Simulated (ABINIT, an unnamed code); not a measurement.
# AlGaP2 (zincblende [001] superlattice) (P-4m2): changed settings of a GW run in ABINIT

A base run on AlGaP2 (zincblende [001] superlattice) (P-4m2), then changed inputs.

Calculated with ABINIT 10.8.3; LDA and many-body steps on it, plane waves.

Most raw output is cut from this account.

The structure was built from a prototype and need not be the compound's stable phase.

### 1. The starting structure

Symmetry: P-4m2, No. 115, tetragonal system. The conventional cell has a = 3.831 Å, b = 3.831 Å, c = 10.812 Å, α = 90.00°, β = 90.00°, γ = 90.00°. Ga has 4 P at 2.34 Å nearest. Nearest to P lie 4 Ga at 2.34 Å. Nearest to P lie 2 Ga at 2.34 Å and 2 Al at 2.35 Å. Nearest to Al lie 4 P at 2.35 Å. Nearest to P lie 4 Al at 2.35 Å. It derives from GaP. Farther neighbours are not listed.

The structure was relaxed with LDA. The structure type comes from a generator and need not be one that this composition takes. The runs that relaxed it are not among those shown.

### 2. Screening, 4×4×1 mesh, 204 bands, screening to 141.5 eV

This step: ABINIT 10.8.3; RPA screening on LDA, plane waves, norm-conserving pseudopotentials.

The RPA dielectric matrix is built and inverted for each q.

File run.abi:

```
acell 3*1.0 Angstrom
rprim 
  3.830688026616 0.000000000000 0.000000000000
  0.000000000000 3.830688026616 0.000000000000
  0.000000000000 0.000000000000 10.811721954757
ntypat 3
znucl 31 15 13
natom 8
typat 1 2 1 2 3 2 3 2
xred 
  -0.000000000000 0.000000000000 0.063441387724
  0.500000000000 0.000000000000 0.187500000000
  0.500000000000 0.500000000000 0.311558612276
  -0.000000000000 0.500000000000 0.436103697688
  -0.000000000000 0.000000000000 0.561612115220
  0.500000000000 0.000000000000 0.687500000000
  0.500000000000 0.500000000000 0.813387884780
  -0.000000000000 0.500000000000 0.938896302312
pp_dirpath "pseudos"
pseudos "Ga.upf, P.upf, Al.upf"
ecut 45
ngkpt 4 4 1
nshiftk 1
shiftk 0 0 0
kptopt 1
chksymbreak 0
istwfk *1
occopt 1
irdwfk 1
optdriver 3
nband 204
ecuteps 5.2
inclvkb 2
awtr 1
symchi 1
indata_prefix "in"
outdata_prefix "out"
tmpdata_prefix "tmp"
```

On the command line:

```sh
$ OMP_NUM_THREADS=1 mpirun -n 4 abinit run.abi > log
```

Elapsed: 7.4 min, on 4 MPI ranks of Arm Neoverse V1, shared host; peak memory 5.6 GiB; 30 min of CPU time.

Numbers from this step:

* ε∞ with local fields, on this mesh, along the program's q direction: 11.77
* the same without local fields: 13.15
* plasma frequency: 24.31 eV
* plane waves in the screening matrix: 617

Local fields lower ε∞ by 11 %. On a Γ-centred mesh this coarse the value itself is usually too large, while a short band sum pulls it down.

### 3. Base

The self-energy is evaluated for the states that the input lists, and the levels follow from it, in one-shot runs by the linearised quasiparticle equation.

This step: G0W0 on LDA, plane waves, norm-conserving pseudopotentials.

run.abi: that of step 2 with these lines changed.

```diff
@@ -29,8 +29,17 @@
 irdwfk 1
-optdriver 3
+optdriver 4
 nband 204
+gwcalctyp 0
+ecutsigx 45
+symsigma 1
+nkptgw 2
+kptgw 
+  0.0000000000 0.0000000000 0.0000000000
+  0.5000000000 0.5000000000 0.0000000000
+bdgw 
+  33 36
+  33 36
 ecuteps 5.2
-inclvkb 2
-awtr 1
-symchi 1
+irdscr 1
+ppmodel 1
 indata_prefix "in"
```

Elapsed: 56 s, on 4 MPI ranks; peak memory 4.2 GiB; 3.7 min of CPU time.

This step gave:

* G0W0 gap on the points computed: 2.129 eV
* starting gap on the mesh: 1.370 eV
* k of the valence top: 0, 0, 0
* k of the conduction bottom: 0.5, 0.5, 0
* Z at the valence top: 0.774
* Z at the conduction bottom: 0.8
* least direct G0W0 gap on the computed points: 2.143 eV

The gap on the mesh goes from 1.37 eV to 2.13 eV, a correction of +0.76 eV.

### 4. Exchange cutoff

run.abi: that of step 3 with these lines changed.

```diff
@@ -32,3 +32,3 @@
 gwcalctyp 0
-ecutsigx 45
+ecutsigx 6.8
 symsigma 1
```

The job ended after 55 s (4 MPI ranks; peak memory 4.2 GiB).

This step gave:

```yaml
g0w0_gap_on_the_points_computed: 2.043 eV
starting_gap_on_the_mesh: 1.370 eV
k_of_the_valence_top: 0, 0, 0
k_of_the_conduction_bottom: 0.5, 0.5, 0
z_at_the_valence_top: 0.774
z_at_the_conduction_bottom: 0.8
least_direct_g0w0_gap_on_the_computed_points: 2.065 eV
```

### 5. The runs together

Times are wall times on 4 MPI ranks of Arm Neoverse V1, shared host, good to a factor of about two. A run's time includes the screening step that it read.

| run | mesh | bands | screening cutoff (eV) | DFT gap (eV) | gap on the mesh (eV) | direct (eV) | ε∞ used | time |
| --- | --- | --- | --- | --- | --- | --- | --- | --- |
| base | 4×4×1 | 204 | 141.5 | 1.370 | 2.129 | 2.143 | 11.77 | 8.3 min |
| exchange cutoff | 4×4×1 | 204 | 141.5 | 1.370 | 2.043 | 2.065 | 11.77 | 8.3 min |

### 6. Results

```
base            : 2.129 eV
exchange cutoff : 2.043 eV
known limits    : not at the basis limit; no spin-orbit coupling; coarse k mesh
```

**Reading.** Exchange cutoff: −0.086 eV against base (keys changed: ecutsigx). Bands and cutoff are finite, so the gap is not at the basis limit. The miss can reach some tenths of an eV and take either sign; the mesh is an error of its own. In the G0W0 runs levels were corrected at 2 k points alone, so a gap called «on the mesh» is the least over those, and an edge elsewhere would be missed. The 4×4×1 mesh is coarse for this cell, which bears on the long-range parts of exchange and screening. The many-body steps are scalar-relativistic: spin-orbit coupling is not in them.

[Paths, hosts, dates, memory and timing lines, banners, echoed tables and standing remarks are left out of the program output.]

[Logs are printed without paths, hosts, clocks, repeated set-up lines and the standing remarks that a program may print on its own settings, such as how far it seeks lower states.]

[Runs of the session that timed out or met a known fault of the program may be left out.]

[Hosts, paths, dates, database ids (printed as entryN), source tags and the programs' standing remarks are cut or masked in the printed files.]

[G0W0 gaps are taken among the corrected bands and points alone; a level outside them can change the order at an edge.]

[Where the unnamed code stands beside ABINIT at settings called matched, ABINIT's density can come from a denser mesh and the files from another edition; pairs whose starting gaps differed by over 0.03 eV were left out, so agreement reads better than it is.]
